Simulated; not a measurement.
# Geometric and quantum capacitance of a Bi₂Se₃ quintuple layer between two gates

## The problem

A single quintuple layer of Bi₂Se₃ lies midway between two like gates, separated from each by vacuum. The gates charge it with electrons. A transistor designer needs to know how much gate voltage a given carrier density costs, and whether the distance to the gates alone sets that cost. In a light band the Fermi level also climbs as electrons are added, and the gate must pay for the climb.

The table gives the geometry, the polarisability of the free layer and two points on its conduction band near the edge at Γ. The gate distance, the densities and the electronic temperature are settings of the calculation; the other computed entries come from density-functional theory with the PBE functional, with atoms held and without spin-orbit coupling.

| quantity | symbol | value | unit | origin |
| --- | --- | --- | --- | --- |
| distance from the outermost atoms to the gate's charge plane | $g$ | 5.000 | Å | computed [1] |
| distance between the sheet's outer atomic planes | $t$ | 7.035 | Å | computed [1] |
| dipole of a cell per unit field along the normal, free Bi₂Se₃ quintuple layer monolayer, atoms held, small fields | $\alpha_a$ | 0.7276 | e Å²/V | computed [2] |
| area of its cell | $A_a$ | 14.73 | Å² | computed [2] |
| electronic temperature of the charged runs, k_BT | $k_BT$ | 0.02585 | eV | computed [1] |
| lower density of electrons | $n_1$ | 1.000×10¹³ | cm⁻² | computed [1] |
| higher density | $n_2$ | 3.000×10¹³ | cm⁻² | computed [1] |
| valleys at Γ | $g_v$ | 1 | – | from the symmetry of the zone |
| step in k from the conduction edge at Γ, first direction | $q_{x}$ | 0.05498 | 1/Å | computed [1] |
| change of the band energy over it | $\delta_{x}$ | 0.09500 | eV | computed [1] |
| step in k from the conduction edge at Γ, second direction | $q_{y}$ | 0.06349 | 1/Å | computed [1] |
| change of the band energy over it | $\delta_{y}$ | 0.1239 | eV | computed [1] |
| distance of the next valley of that band from the edge, along the path | $\Delta_{next}$ | 0.75 | eV | computed [1] |

[1] Computed: unnamed code, plane-wave DFT, PBE-D3(BJ), built-in PAW.

[2] Computed: unnamed code, plane-wave DFT, PBE-D3(BJ), built-in PAW; response to a field along the normal, atoms held.

Constants: $\hbar^2/2m_0$ = 3.81 eV Å²; $e$ = 1.6022×10⁻¹⁹ C; $\varepsilon_0$ = 8.8542×10⁻¹² F/m.

1. Find the density-of-states mass and the quantum capacitance.
2. Find the geometric capacitance, allowing for the layer's own screening.
3. Find the change of gate voltage that takes the layer from $n_1$ to $n_2$, and the mean capacitance over that range.
4. Compare with a self-consistent calculation of the charged layer, and decide which approximation matters most.

## Two costs of adding an electron

The gate voltage shifts the electrostatic potential of the layer and moves its Fermi level $\mu$, measured from the band edge. In magnitude,

$$dV=\frac{e\,dn}{C_g}+\frac{d\mu}{e}.$$

With $C_q=e^2\,dn/d\mu$, this is the series law $1/C=1/C_g+1/C_q$. It assumes rigid bands: the added electrons fill the bands of the neutral layer without changing their shape.

## The band: mass and quantum capacitance

For a parabolic band, each step $q_i$ from the edge gives a mass $m_i/m_0=(\hbar^2/2m_0)q_i^2/\delta_i$. The density of states needs the geometric mean of the two:

$$\frac{m_1}{m_0}=\frac{(\hbar^2/2m_0)\,q_xq_y}{\sqrt{\delta_x\delta_y}}
=\frac{3.81\times0.05498\times0.06349}{\sqrt{0.09500\times0.1239}}
=\frac{0.01330}{0.1085}=0.123.$$

A circle of radius $k$ holds $g_sg_vk^2/4\pi$ electrons per unit area. Since $k^2$ is proportional to energy, the density of states is constant. With $g_s=2$ for spin,

$$D=\frac{g_vm_1}{\pi\hbar^2}=\frac{1\times0.123}{2\pi\times3.81}\times10^{16}
=5.138\times10^{13}\ \mathrm{eV^{-1}\,cm^{-2}},$$

where $10^{16}$ converts Å⁻² to cm⁻². In the degenerate limit $C_q=e^2D$. With $D$ counted per eV, one factor $e$ is absorbed in the unit:

$$C_q=1.6022\times10^{-19}\times5.138\times10^{13}\times10^6
=8.23\ \mathrm{\mu F/cm^2}.$$

## The gap: geometric capacitance

Carriers are taken to sit on the mid-plane. Half their field lines go to each gate, crossing half the layer and then the vacuum gap. An applied field $E$ induces a dipole $\alpha_aE$ per cell, which removes a potential drop $\ell E$ across the whole layer, with $\ell=\alpha_a/(\varepsilon_0A_a)$. Half the layer is assumed to remove half of this.

In units suited to the polarisability,

$$\tilde\varepsilon_0=\frac{8.8542\times10^{-12}}{1.6022\times10^{-19}}\times10^{-10}
=0.005526\ e/(\mathrm{V\,Å}),$$

$$\ell=\frac{0.7276}{0.005526\times14.73}=8.939\ \mathrm{Å}.$$

This exceeds $t$, the distance between the outer atomic planes, because the polarisable electron cloud reaches beyond the outer nuclei. The vacuum-equivalent distance is therefore shorter than the gap $g$ itself:

$$d_v=g+\frac t2-\frac{\ell}{2}
=5.000+\frac{7.035}{2}-\frac{8.939}{2}=4.048\ \mathrm{Å}.$$

The two gates act in parallel. With 1 F/m² equal to 100 µF/cm²,

$$C_g=\frac{2\varepsilon_0}{d_v}
=\frac{2\times8.8542\times10^{-12}}{4.048\times10^{-10}}\times100
=4.375\ \mathrm{\mu F/cm^2}.$$

The quantum capacitance is less than twice this, so it cannot be neglected.

## The gate voltage

Filling a constant density of states with the Fermi function gives $n=Dk_BT\ln[1+\exp(\mu/k_BT)]$, or

$$\mu=k_BT\ln\!\left[\exp\!\left(\frac{n}{Dk_BT}\right)-1\right].$$

Here $Dk_BT=1.328\times10^{12}\ \mathrm{cm^{-2}}$, so

$$\mu_1=0.02585\,\ln(e^{7.529}-1)=0.195\ \mathrm{eV},$$

$$\mu_2=0.02585\,\ln(e^{22.59}-1)=0.584\ \mathrm{eV}.$$

The exponential is already 1862 at the lower density, so the subtracted 1 is negligible and the degenerate limit holds. The voltage change is

$$\Delta V=\frac{1.6022\times10^{-19}\times2.000\times10^{13}}{4.375\times10^{-6}}+(0.584-0.195)
=0.732+0.389=1.121\ \mathrm{V}.$$

About a third of the voltage goes into raising the Fermi level. The mean capacitance is

$$C=\frac{e(n_2-n_1)}{\Delta V}
=\frac{1.6022\times10^{-19}\times2.000\times10^{13}}{1.121}\times10^6
=2.859\ \mathrm{\mu F/cm^2}.$$

## Against the self-consistent calculation

The reference treats the charged layer and its gates self-consistently, with the same functional. It tests the electrostatics and the band filling, not PBE.

| quantity | by hand | reference | unit | hand value less reference |
| --- | --- | --- | --- | --- |
| change of gate voltage; reference: self-consistent runs of the charged sheet with explicit gate | 1.121 | 0.9623 (a) | V | +0.159 (+16.5 %) |
| mean capacitance | 2.859 | 3.330 (a) | µF/cm² | −0.471 (−14.1 %) |
| geometric capacitance alone, for contrast | 4.375 | 3.330 (a) | µF/cm² | +1.04 (+31 %) |

(a) Full calculation, as in [1].

The estimate of the voltage is 0.159 V too high. The mean capacitance is the same comparison in another form. Leaving out the quantum term errs the other way, and by more.

**The band is not parabolic.** This is the leading cause, and the two steps in the table already hint at it. The layer's threefold axis requires equal curvature at Γ in both directions, and with time reversal the next term in the energy, of fourth order in $k$, is isotropic too. Yet the longer step gives a mass about 2 % larger, at an energy only 0.03 eV higher. The mass is therefore growing with energy. A given density fixes the Fermi circle, so a heavier mass means a lower $\mu$. In the computed bands of the neutral layer, the circle for $n_2$ lies only about 0.4 eV above the edge, where the parabola gives 0.584 eV. The self-consistent runs agree: measured from a deep level of the layer, the Fermi level rises by about 0.24 eV between the two densities, against 0.389 eV by hand. That is nearly the whole miss; the electrostatic parts of the voltage agree to about 0.01 V.

The next valley of this band does not explain the difference. It lies 0.75 eV above the edge, several $k_BT$ above even the hand value of $\mu_2$.

**The reference has its own uncertainty.** Even on the denser mesh used in the runs, 42×42, only about 13 points lie inside the Fermi circle at $n_1$ and about 40 at $n_2$ (the count is $nA_a\times42^2/2$). Near the upper Fermi level the band changes between neighbouring points by about five times $k_BT$. Even so, filling the neutral layer's bands as a continuum gives a rise of the Fermi level within about 0.02 eV of that in the charged runs, so the mesh is unlikely to account for the miss.

The remaining effects cannot be separated at that level. Carriers spread away from the mid-plane would shorten $d_v$; each 0.1 Å is worth about 0.02 V. Exchange and correlation among the added electrons would also lower the voltage.

## Where the estimate can be used

The series law is sound here as a first estimate, but a band-edge mass should not be carried several tenths of an electronvolt into the band. At lower densities this error shrinks. With a wider gap the geometric term grows and the Fermi-level term matters less. For a real layer, the missing spin-orbit coupling is a separate concern: bismuth is heavy, and the coupling reshapes the conduction band near Γ.

The next calculation should replace the constant $D$ by a count of states in the computed conduction bands on a fine mesh. The growing mass would lower $\Delta V$ and raise $C$, towards the reference. The charged runs should then be repeated on a denser mesh, which could move the reference either way.

Measured cost of this study's runs, whether or not they are used above (PBE-D3(BJ), Bi2Se3, 5 atoms, cutoff 420 eV), all on 4 threads of Arm Neoverse V2, shared host:

| run | charge | k-mesh | runs | wall time |
| --- | --- | --- | --- | --- |
| SCF, bands and DOS | 0 | 42×42×1 | 1 | 3.8 min |
| SCF | -0.014732 | 42×42×1 | 1 | 3.3 min |
| SCF | -0.044196 | 42×42×1 | 1 | 3.9 min |
| SCF | -0.088392 | 42×42×1 | 1 | 3.1 min |
| SCF | -0.14732 | 42×42×1 | 1 | 2.9 min |
| SCF | +0.014732 | 42×42×1 | 1 | 3.2 min |
| SCF | +0.044196 | 42×42×1 | 1 | 2.9 min |
| SCF, bands and DOS | +0.088392 | 42×42×1 | 1 | 3.3 min |
| SCF, bands and DOS | +0.14732 | 42×42×1 | 1 | 3.5 min |
| SCF, bands and DOS | 0 | 12×12×1 | 2 | 24 to 25 s each |
| SCF and bands | 0 | 12×12×1 | 4 | 18 to 19 s each |
